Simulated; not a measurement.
## Simulated STM of Mo(100)-(3x1)-Cu, top site

Wanted: filled- and empty-state images of Mo(100)-(3x1)-Cu, top site.

Calculated with an electronic-structure code; plane-wave DFT, LDA, built-in PAW, in the first sound run; inputs show where later runs differ.

This is a report of a sequence of runs, with most program output left out.

## Step 1: The structure

The cell holds 16 atoms: 15 Mo and 1 Cu. Cell: a = 9.450 Å, b = 3.150 Å, c = 26.217 Å, α = 90.0°, β = 90.0°, γ = 90.0°. Vacuum lies along c.

## Step 2: Relaxing the slab

The structure is relaxed first, because levels and dipoles at a surface follow the positions of the outer atoms.

Contents of input.yaml:

```yaml
crystal:
  lattice:
    - [9.45, 0.0, 0.0]
    - [0.0, 3.15, 0.0]
    - [0.0, 0.0, 26.2166391618]
  atoms:
    - { symbol: Mo, position: [0.0, 0.0, 0.3242215735] }
    - { symbol: Mo, position: [0.33333333, 0.0, 0.3242215735] }
    - { symbol: Mo, position: [0.66666667, 0.0, 0.3242215735] }
    - { symbol: Mo, position: [0.16666667, 0.5, 0.3842979238] }
    - { symbol: Mo, position: [0.5, 0.5, 0.3842979238] }
    - { symbol: Mo, position: [0.83333333, 0.5, 0.3842979238] }
    - { symbol: Mo, position: [0.0, 0.0, 0.4443742742] }
    - { symbol: Mo, position: [0.33333333, 0.0, 0.4443742742] }
    - { symbol: Mo, position: [0.66666667, 0.0, 0.4443742742] }
    - { symbol: Mo, position: [0.16666667, 0.5, 0.5044506246] }
    - { symbol: Mo, position: [0.5, 0.5, 0.5044506246] }
    - { symbol: Mo, position: [0.83333333, 0.5, 0.5044506246] }
    - { symbol: Mo, position: [0.0, 0.0, 0.564526975] }
    - { symbol: Mo, position: [0.33333333, 0.0, 0.564526975] }
    - { symbol: Mo, position: [0.66666667, 0.0, 0.564526975] }
    - { symbol: Cu, position: [0.0, 0.0, 0.6757784265] }
kpoints:
  mp_grid: { grid: [3, 9, 1] }
hamiltonian:
  xc: lda
scf:
  occupations: { method: fermi_dirac, width: 0.1 }
  convergence: { dr2_threshold: 1.0e-08 }
efield:
  axis: 3
  dipole_correction: true
  ramp_position: 0.97
  ramp_width: 0.06
relax:
  f_tol: 0.015
  max_steps: 90
  constraints: [{ sites: [0, 1, 2, 3, 4, 5] }]
output:
  write_potential: true
  write_density: true
  volumetric_format: npy
```

On the command line:

```
$ dft run input.yaml --threads 4 --pin off --max-ram 6144MiB --backend cpu --events-out ev --progress --plain --runs-dir out
```

It took 5.3 min on 4 threads of Arm Neoverse V1, shared host; peak memory 2.4 GiB.

The steps of the relaxation:

| step | energy less that of the first step (eV) | largest force component (eV/Å) |
| --- | --- | --- |
| 1 | 0.0000 | 1.8482 |
| 2 | -0.7038 | 1.3272 |
| 3 | -1.0223 | 1.1454 |
| 4 | -1.2094 | 0.5261 |
| 5 | -1.3216 | 0.2222 |
| 6 | -1.3293 | 0.0441 |
| 7 | -1.3302 | 0.0214 |
| 8 | -1.3303 | 0.0040 |

The run keeps the 4 symmetry operations that it works with, so distortions that break them were not tested.

The atoms that moved most (Å):

| atom | dx | dy | dz | length |
| --- | --- | --- | --- | --- |
| Cu16 | 0.000 | 0.000 | -0.837 | 0.837 |
| Mo13 | 0.000 | 0.000 | -0.273 | 0.273 |
| Mo15 | 0.054 | 0.000 | -0.262 | 0.268 |
| Mo14 | -0.054 | 0.000 | -0.262 | 0.268 |
| Mo7 | 0.000 | 0.000 | -0.097 | 0.097 |
| Mo8 | 0.008 | 0.000 | -0.079 | 0.079 |
| Mo9 | -0.008 | 0.000 | -0.079 | 0.079 |
| Mo12 | -0.013 | 0.000 | -0.070 | 0.072 |

The relaxed structure:

```cif
data_structure
_symmetry_space_group_name_H-M 'P 1'
_symmetry_Int_Tables_number 1
_cell_length_a 9.4500
_cell_length_b 3.1500
_cell_length_c 26.2166
_cell_angle_alpha 90.000
_cell_angle_beta 90.000
_cell_angle_gamma 90.000
_cell_volume 780.40
loop_
_atom_site_label
_atom_site_type_symbol
_atom_site_fract_x
_atom_site_fract_y
_atom_site_fract_z
_atom_site_occupancy
Mo1 Mo 0.00000 0.00000 0.32422 1
Mo2 Mo 0.33333 0.00000 0.32422 1
Mo3 Mo 0.66667 0.00000 0.32422 1
Mo4 Mo 0.16667 0.50000 0.38430 1
Mo5 Mo 0.50000 0.50000 0.38430 1
Mo6 Mo 0.83333 0.50000 0.38430 1
Mo7 Mo 0.00000 0.00000 0.44066 1
Mo8 Mo 0.33420 0.00000 0.44137 1
Mo9 Mo 0.66580 0.00000 0.44137 1
Mo10 Mo 0.16808 0.50000 0.50176 1
Mo11 Mo 0.50000 0.50000 0.50395 1
Mo12 Mo 0.83192 0.50000 0.50176 1
Mo13 Mo 0.00000 0.00000 0.55411 1
Mo14 Mo 0.32758 0.00000 0.55453 1
Mo15 Mo 0.67242 0.00000 0.55453 1
Cu16 Cu 0.00000 0.00000 0.64384 1
```

Numbers from this step:

```yaml
energy_at_zero_smearing: -79182.3118 eV
work_function_upper_face: 4.234 eV
work_function_lower_face: 4.320 eV
dipole_along_the_normal: 0.01405 e·Å
step_between_the_vacuum_levels: -0.08539 eV
```

The relaxation took 8 steps and lowered the energy by 1.3 eV; the largest force on the free atoms ends at 0.0040 eV/Å.

The work function of the upper face is 4.23 eV.

## Step 3: Images and spectra

This step: plane-wave DFT, LDA, built-in PAW; Tersoff-Hamann images.

In the Tersoff-Hamann model the current follows the density of the states between the Fermi level and the bias, at the tip's place. That density is a faint tail, so the mesh is dense, empty bands are added and converged tightly, and narrow windows give the spectrum.

Contents of input.yaml:

```yaml
crystal:
  lattice:
    - [9.45, 0.0, 0.0]
    - [0.0, 3.15, 0.0]
    - [0.0, 0.0, 26.2166391618]
  atoms:
    - { symbol: Mo, position: [0.0, 0.0, 0.3242215735] }
    - { symbol: Mo, position: [0.33333333, 0.0, 0.3242215735] }
    - { symbol: Mo, position: [0.66666667, 0.0, 0.3242215735] }
    - { symbol: Mo, position: [0.16666667, 0.5, 0.3842979238] }
    - { symbol: Mo, position: [0.5, 0.5, 0.3842979238] }
    - { symbol: Mo, position: [0.83333333, 0.5, 0.3842979238] }
    - { symbol: Mo, position: [0.0, 0.0, 0.4406645076] }
    - { symbol: Mo, position: [0.3342022896, 0.0, 0.4413683475] }
    - { symbol: Mo, position: [0.6657977104, 0.0, 0.4413683475] }
    - { symbol: Mo, position: [0.1680794397, 0.5, 0.5017629349] }
    - { symbol: Mo, position: [0.5, 0.5, 0.5039501699] }
    - { symbol: Mo, position: [0.8319205603, 0.5, 0.5017629349] }
    - { symbol: Mo, position: [0.0, 0.0, 0.5541120845] }
    - { symbol: Mo, position: [0.3275784254, 0.0, 0.5545292031] }
    - { symbol: Mo, position: [0.6724215746, 0.0, 0.5545292031] }
    - { symbol: Cu, position: [0.0, 0.0, 0.6438422818] }
kpoints:
  mp_grid: { grid: [8, 20, 1] }
hamiltonian:
  xc: lda
scf:
  occupations: { method: fermi_dirac, width: 0.05 }
  convergence: { dr2_threshold: 1.0e-09 }
  n_extra_bands: 31
efield:
  axis: 3
  dipole_correction: true
  ramp_position: 0.97
  ramp_width: 0.06
output:
  band_densities:
    - { e_range: [-0.2, 0] }
    - { e_range: [-0.7, 0] }
    - { e_range: [-1.5, 0] }
    - { e_range: [0, 0.2] }
    - { e_range: [0, 0.7] }
    - { e_range: [0, 1.5] }
    - { e_range: [-2.0, -1.8] }
    - { e_range: [-1.8, -1.6] }
    - { e_range: [-1.6, -1.4] }
    - { e_range: [-1.4, -1.2] }
    - { e_range: [-1.2, -1.0] }
    - { e_range: [-1.0, -0.8] }
    - { e_range: [-0.8, -0.6] }
    - { e_range: [-0.6, -0.4] }
    - { e_range: [-0.4, -0.2] }
    - { e_range: [0.2, 0.4] }
    - { e_range: [0.4, 0.6] }
    - { e_range: [0.6, 0.8] }
    - { e_range: [0.8, 1.0] }
    - { e_range: [1.0, 1.2] }
    - { e_range: [1.2, 1.4] }
    - { e_range: [1.4, 1.6] }
    - { e_range: [1.6, 1.8] }
    - { e_range: [1.8, 2.0] }
  band_residual_tolerance: 0.0001
  dos: { projected: true, e_range: [-5, 4] }
  write_potential: true
  write_density: true
  volumetric_format: npy
```

The job ended after 11 min (4 threads; peak memory 5.1 GiB).

Numbers from this step:

```yaml
energy_at_zero_smearing: -79182.2873 eV
work_function_upper_face: 4.229 eV
work_function_lower_face: 4.335 eV
dipole_along_the_normal: 0.01742 e·Å
decay_constant_at_minus_0p2_v: 1.157 Å⁻¹
decay_constant_at_minus_0p7_v: 1.189 Å⁻¹
decay_constant_at_minus_1p5_v: 1.220 Å⁻¹
decay_constant_at_plus_0p2_v: 1.150 Å⁻¹
decay_constant_at_plus_0p7_v: 1.111 Å⁻¹
decay_constant_at_plus_1p5_v: 0.9643 Å⁻¹
step_between_the_vacuum_levels: -0.1059 eV
```

Tip height over the top atom over a1 and a2. Constant current at the density 1.193e-06 e/Å^3, sample bias +0.2 V.

Values in Å, 12 rows by 16 columns, each cell a mean:
```
4.38 4.33 4.22 4.03 3.80 3.51 3.29 3.17 3.15 3.25 3.45 3.74 3.98 4.19 4.31 4.37
4.37 4.33 4.22 4.02 3.80 3.51 3.28 3.17 3.15 3.24 3.45 3.73 3.97 4.18 4.31 4.36
4.36 4.32 4.21 4.01 3.79 3.50 3.28 3.16 3.15 3.24 3.44 3.72 3.96 4.17 4.30 4.36
4.35 4.31 4.20 4.00 3.78 3.49 3.27 3.16 3.15 3.23 3.43 3.71 3.95 4.16 4.29 4.34
4.34 4.30 4.19 3.99 3.77 3.48 3.27 3.16 3.14 3.23 3.43 3.70 3.94 4.15 4.28 4.34
4.34 4.29 4.18 3.99 3.76 3.48 3.27 3.16 3.14 3.23 3.42 3.70 3.93 4.14 4.27 4.33
4.34 4.30 4.18 3.99 3.76 3.48 3.27 3.16 3.14 3.23 3.42 3.70 3.93 4.14 4.27 4.33
4.34 4.30 4.19 4.00 3.77 3.49 3.27 3.16 3.15 3.23 3.43 3.71 3.94 4.15 4.28 4.34
4.36 4.31 4.20 4.01 3.78 3.50 3.28 3.16 3.15 3.24 3.44 3.72 3.95 4.16 4.29 4.35
4.37 4.32 4.21 4.02 3.79 3.50 3.28 3.17 3.15 3.24 3.44 3.73 3.96 4.17 4.30 4.36
4.37 4.33 4.22 4.03 3.80 3.51 3.29 3.17 3.15 3.25 3.45 3.74 3.97 4.18 4.31 4.37
4.38 4.34 4.22 4.03 3.80 3.51 3.29 3.17 3.15 3.25 3.45 3.74 3.98 4.19 4.31 4.37
```
Columns: a1 from 0 to 0.984; rows upwards: a2 from 0 to 0.958.

Tip height over the top atom over a1 and a2. Constant current at the density 9.485e-07 e/Å^3, sample bias -0.2 V.

Ten even steps from '0' (3.12 Å) to '9' (4.39 Å):
```
9998764210000124578999
9998764210000124578999
9998764210000124578999
9998764210000124578999
9998764210000123578999
9998764210000123578999
9998764210000123578999
9998764210000123578999
9998764210000123568999
9998764210000123568999
9998764210000123568999
9998764210000123568999
9998764210000123568999
9998764210000123568999
9998764210000123568999
9998764210000123578999
9998764210000123578999
9998764210000123578999
9998764210000123578999
9998764210000124578999
9998764210000124578999
9998764210000124578999
9998764210000124578999
9998764210000124578999
```
Columns: a1 from 0 to 0.984; rows upwards: a2 from 0 to 0.958.

Tip height over the top atom over a1 and a2. Constant current at the density 3.239e-06 e/Å^3, sample bias -0.7 V.

Values in Å, 12 rows by 16 columns, each cell a mean:
```
4.37 4.32 4.21 4.02 3.78 3.48 3.24 3.12 3.11 3.20 3.41 3.71 3.96 4.17 4.30 4.36
4.36 4.32 4.21 4.01 3.78 3.47 3.24 3.12 3.11 3.20 3.41 3.71 3.96 4.17 4.30 4.36
4.36 4.32 4.20 4.01 3.77 3.47 3.24 3.12 3.11 3.20 3.41 3.70 3.95 4.17 4.30 4.35
4.36 4.31 4.20 4.00 3.77 3.47 3.24 3.12 3.11 3.20 3.40 3.70 3.95 4.16 4.29 4.35
4.35 4.31 4.20 4.00 3.76 3.46 3.23 3.12 3.11 3.19 3.40 3.69 3.94 4.16 4.29 4.35
4.35 4.31 4.19 4.00 3.76 3.46 3.23 3.12 3.11 3.19 3.40 3.69 3.94 4.16 4.29 4.34
4.35 4.31 4.19 4.00 3.76 3.46 3.23 3.12 3.11 3.19 3.40 3.69 3.94 4.16 4.29 4.35
4.35 4.31 4.20 4.00 3.76 3.47 3.24 3.12 3.11 3.20 3.40 3.70 3.94 4.16 4.29 4.35
4.36 4.32 4.20 4.01 3.77 3.47 3.24 3.12 3.11 3.20 3.40 3.70 3.95 4.16 4.29 4.35
4.36 4.32 4.21 4.01 3.78 3.47 3.24 3.12 3.11 3.20 3.41 3.71 3.95 4.17 4.30 4.36
4.37 4.32 4.21 4.01 3.78 3.48 3.24 3.12 3.11 3.20 3.41 3.71 3.96 4.17 4.30 4.36
4.37 4.32 4.21 4.02 3.78 3.48 3.24 3.12 3.11 3.20 3.41 3.71 3.96 4.18 4.30 4.36
```
Columns: a1 from 0 to 0.984; rows upwards: a2 from 0 to 0.958.

Tip height over the top atom over a1 and a2. Constant current at the density 5.653e-06 e/Å^3, sample bias -1.5 V.

Ten even steps from '0' (2.99 Å) to '9' (4.37 Å):
```
9998765310000124678999
9998765310000124678999
9998765310000124678999
9998764310000124678999
9998764310000124678999
9998764310000124578999
9998764310000124578999
9998764310000124578999
9998764310000124578999
9998764310000124578999
9998764310000124578999
9998764310000124578999
9998764310000124578999
9998764310000124578999
9998764310000124578999
9998764310000124578999
9998764310000124578999
9998764310000124578999
9998764310000124678999
9998764310000124678999
9998765310000124678999
9998765310000124678999
9998765310000124678999
9998765310000124678999
```
Columns: a1 from 0 to 0.984; rows upwards: a2 from 0 to 0.958.

Density over a1 and a2. Constant height 4 Å over the top atom, sample bias +0.7 V.

Ten even steps from '_' (0.07 × 1e-5 e/Å³) to '@' (1.47 × 1e-5 e/Å³):
```
@@@@##++--::..________________....--++##%%@@
@@@@##++--::..________________....--++##%%@@
@@@@##++--::..__________________..--++##%%@@
@@%%##++--::..__________________..--==**%%@@
@@%%##++--::..__________________..--==**%%@@
@@%%##++--::..__________________..--==**%%@@
%%%%**++--::..__________________..--==**##%%
%%%%**++--::..__________________..::==**##%%
%%##**==--::..__________________..::==**##%%
%%##**==--....__________________..::==**##%%
%%##**==--....__________________..::==++##%%
%%##**==--....__________________..::==++##%%
%%##**==--....__________________..::==++##%%
%%##**==--....__________________..::==**##%%
%%##**==--::..__________________..::==**##%%
%%%%**++--::..__________________..::==**##%%
%%%%**++--::..__________________..--==**##%%
@@%%##++--::..__________________..--==**%%@@
@@%%##++--::..__________________..--==**%%@@
@@%%##++--::..__________________..--==**%%@@
@@@@##++--::..__________________..--++##%%@@
@@@@##++--::..________________....--++##%%@@
@@@@##++--::..________________....--++##%%@@
@@@@##++--::..________________....--++##@@@@
```
Columns: a1 from 0 to 0.984; rows upwards: a2 from 0 to 0.958.

Table of local density of states 4 A over the top atom by energy, zero at the Fermi level; values in e/(Å³ eV):

| energy (eV) | mean over the cell | over Cu (atom 16) |
| --- | --- | --- |
| -1.90 | 3.0e-6 | 7.5e-6 |
| -1.70 | 2.9e-6 | 8.1e-6 |
| -1.50 | 1.6e-6 | 4.4e-6 |
| -1.30 | 3.8e-6 | 1.1e-5 |
| -1.10 | 3.7e-6 | 1.0e-5 |
| -0.90 | 2.9e-6 | 7.6e-6 |
| -0.70 | 1.6e-6 | 3.9e-6 |
| -0.50 | 4.4e-6 | 9.5e-6 |
| -0.30 | 6.1e-6 | 1.7e-5 |
| -0.10 | 4.7e-6 | 1.2e-5 |
| 0.10 | 6.0e-6 | 1.5e-5 |
| 0.30 | 6.9e-6 | 2.0e-5 |
| 0.50 | 9.5e-6 | 3.0e-5 |
| 0.70 | 9.8e-6 | 2.5e-5 |
| 0.90 | 2.5e-5 | 7.1e-5 |
| 1.10 | 2.4e-5 | 5.8e-5 |
| 1.30 | 4.2e-5 | 1.1e-4 |
| 1.50 | 2.2e-4 | 5.7e-4 |
| 1.70 | 1.3e-4 | 3.4e-4 |
| 1.90 | 4.1e-4 | 0.00113 |

States from -0.2 to 0 eV. Table of planar mean of the window's density by height over the top atom:

| height over the top atom (Å) | planar mean of the window's density (e/Å³) |
| --- | --- |
| 1.50 | 2.4e-4 |
| 1.75 | 1.4e-4 |
| 2.00 | 8.6e-5 |
| 2.25 | 5.0e-5 |
| 2.50 | 2.9e-5 |
| 2.75 | 1.7e-5 |
| 3.00 | 9.5e-6 |
| 3.25 | 5.3e-6 |
| 3.50 | 3.0e-6 |
| 3.75 | 1.7e-6 |
| 4.00 | 9.5e-7 |
| 4.25 | 5.3e-7 |
| 4.50 | 3.0e-7 |
| 4.75 | 1.7e-7 |
| 5.00 | 9.3e-8 |
| 5.25 | 5.2e-8 |
| 5.50 | 2.9e-8 |
| 5.75 | 1.6e-8 |
| 6.00 | 9.0e-9 |
| 6.25 | 5.0e-9 |
| 6.50 | 2.8e-9 |
| 6.75 | 1.6e-9 |
| 7.00 | 8.5e-10 |
| 7.25 | 4.7e-10 |

Projected DOS per atom over height of the atomic layer and energy from the Fermi level. Layers: Mo3 Mo3 Mo3 Mo3 Mo3 Cu from below.

Values in states/eV, 22 rows by 6 columns, each cell a mean:
```
1.1 1.8 1.9 1.7 1.2 0.3
0.9 1.3 1.9 1.5 1.4 0.4
1.3 1.5 1.6 1.5 1.3 0.3
2.4 1.7 1.6 1.4 1.5 0.2
1.6 1.1 1.2 0.9 1.0 0.1
1.6 0.7 1.1 0.6 1.1 0.4
1.6 0.6 0.8 0.5 1.4 0.5
2.7 0.5 0.8 0.4 1.9 0.4
1.8 0.4 0.5 0.6 2.1 0.5
1.9 0.9 0.4 0.7 1.2 0.4
1.4 0.7 0.7 0.7 1.4 0.7
1.3 0.9 1.1 0.9 1.2 0.9
1.4 1.1 1.1 1.2 1.4 5.7
1.5 1.2 0.9 1.3 1.2 8.8
1.2 1.3 0.9 1.2 1.2 7.7
1.3 1.9 1.2 1.7 1.3 4.1
0.9 1.6 1.6 1.7 1.3 1.4
1.3 1.9 1.7 1.7 1.3 0.7
0.6 1.1 1.4 1.3 1.0 0.4
0.4 1.0 1.2 1.0 0.6 0.1
0.4 1.2 1.7 1.3 0.5 0.1
0.3 1.0 1.3 1.1 0.5 0.1
```
Columns: height of the atomic layer (Å) from 8.5 to 16.9 (not evenly spaced); rows upwards: energy from the Fermi level (eV) from -4.97 to 2.45.

Band density in the ca plane at fractional y = 0.000, with atoms of Mo and Cu within 0.2 Å of it.

Ten steps, logarithmic in the rise over the least value, from '0' (0.00 Å⁻³) to '9' (0.12 Å⁻³), each cell a mean:
```
79999631367764335788864268752100000000000000
78887521345554234677764233442100000000000000
66665322234443223455654322322100000000000000
56543222233333211234554322211000000000000000
66543322233333212345554321110000000000000000
67776421234443124567764321000000000000000000
78998631356664225788864321000000000000000000
78999631367775235789864321000000000000000000
79999631357775224798875321000000000000000000
78887521245553224677765321000000000000000000
66655311233433212455554321000000000000000000
55543211223332211234443321000000000000000000
56553211223332212234544321000000000000000000
67776421234443223566654321000000000000000000
79998521356664224788875321000000000000000000
79999631367775334789875321000000000000000000
78999631367764235899864321000000000000000000
78887521245553124788864321000000000000000000
66655321234433113456654321100000000000000000
56543222233333211235554321110000000000000000
66653222233333222345554322221100000000000000
67776421244443223566664222332100000000000000
78998631356664334788864246642100000000000000
79999631367775334788863269952100000000000000
```
Columns run along c (16.0 Å, from fractional 0.29 to 0.90 of the cell), rows up along a (9.4 Å). Atoms in or near the plane, at fractional coordinates: Mo at (0.32, 0.00), Mo at (0.32, 0.33), Mo at (0.32, 0.67), Mo at (0.44, 0.00), Mo at (0.44, 0.33), Mo at (0.44, 0.67), Mo at (0.55, 0.00), Mo at (0.55, 0.33), Mo at (0.55, 0.67), Cu at (0.64, 0.00).

Band density in the ca plane at fractional y = 0.000, with atoms of Mo and Cu within 0.2 Å of it.

Ten steps, logarithmic in the rise over the least value, from '0' (0.00 Å⁻³) to '9' (0.50 Å⁻³), each cell a mean:
```
68888521356664334788863268752100000000000000
67887521244443234677764233442100000000000000
56654321233332223445553222321100000000000000
45443211222322112234443222111000000000000000
45543211223332112345543211100000000000000000
56766421233432124567754211000000000000000000
68888521245553225788864210000000000000000000
57887521356664234788864210000000000000000000
68888521355564234788875311000000000000000000
67887421234443224677764311000000000000000000
55554311223332113445543211000000000000000000
45443111222222112234443211000000000000000000
45543211222322112344443211000000000000000000
56766421233432123566654311000000000000000000
68887521245554224788865311000000000000000000
57887521356664334788864311000000000000000000
68888521356554235788864210000000000000000000
67877521244442124677864211000000000000000000
56654311223332113455654211000000000000000000
45443211222322112234543221110000000000000000
45543211223332222344543222221000000000000000
56766421233433224566654222332100000000000000
68888521355554334788864245542100000000000000
67887521366665334688753269852100000000000000
```
Columns run along c (16.0 Å, from fractional 0.29 to 0.90 of the cell), rows up along a (9.4 Å). Atoms in or near the plane, at fractional coordinates: Mo at (0.32, 0.00), Mo at (0.32, 0.33), Mo at (0.32, 0.67), Mo at (0.44, 0.00), Mo at (0.44, 0.33), Mo at (0.44, 0.67), Mo at (0.55, 0.00), Mo at (0.55, 0.33), Mo at (0.55, 0.67), Cu at (0.64, 0.00).

(Continued in part 2 of 2.)

[Logs are printed without paths, hosts, clocks, repeated set-up lines and the standing remarks that a program may print on its own settings, such as how far it seeks lower states.]

[Hosts, paths, dates, database ids (printed as entryN), source tags and the programs' standing remarks are cut or masked in the printed files.]
